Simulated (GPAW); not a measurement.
Work function of Mo2COS MXene monolayer at several levels. The cell holds 5 atoms: 1 S, 2 Mo, 1 C and 1 O. Cell: a = 3.150 Å, b = 3.150 Å, c = 18.965 Å, α = 90.0°, β = 90.0°, γ = 120.0°. Vacuum lies along c. The calculation used GPAW, PAW setups; slab in vacuum (and 2 further levels or steps) in GPAW 26.7.0, with mode pw, cutoff 500 eV, PBE, k mesh (12, 12), fermi-dirac smearing, smearing width 0.05 eV, nbands 160, dipole on, probe 4.8 Å, vac 7 Å in one of its runs. The work function, upper and lower face is 6.216 and 5.262 eV and the dipole along the normal is -0.0451 e Å. It took 10 runs, 31 min in all on 1 thread of Intel Xeon Platinum 8488C (Sapphire Rapids), shared host (the runs of this entry). With plane waves and PBE the work function is 6.22 eV on the upper face and 5.26 eV on the lower. The two faces differ by 0.95 eV, the step that the slab's dipole makes (e p/(ε0 A) gives 0.95 eV), so the dipole layer is needed. This run has no spin polarisation, although Mo can carry a moment. The relaxation of atoms and cell ran in a fully periodic cell without the dipole layer, so the atoms of this polar layer felt a small spurious field. The layer's cell and atoms come from the relaxation; spin-orbit coupling and temperature are left out.

```xyz
5
Lattice="3.1500 0.0000 0.0000 -1.5750 2.7280 0.0000 0.0000 0.0000 18.9645" Properties=species:S:1:pos:R:3
S     0.0000    1.8186    7.0000
Mo    1.5750    0.9093    8.6656
C     0.0000    0.0000    9.7766
Mo    0.0000    1.8186   10.8742
O     1.5750    0.9093   11.9645
```

[Logs are printed without paths, hosts, clocks, repeated set-up lines and the standing remarks that a program may print on its own settings, such as how far it seeks lower states.]

[Hosts, paths, dates, database ids (printed as entryN), source tags and the programs' standing remarks are cut or masked in the printed files.]
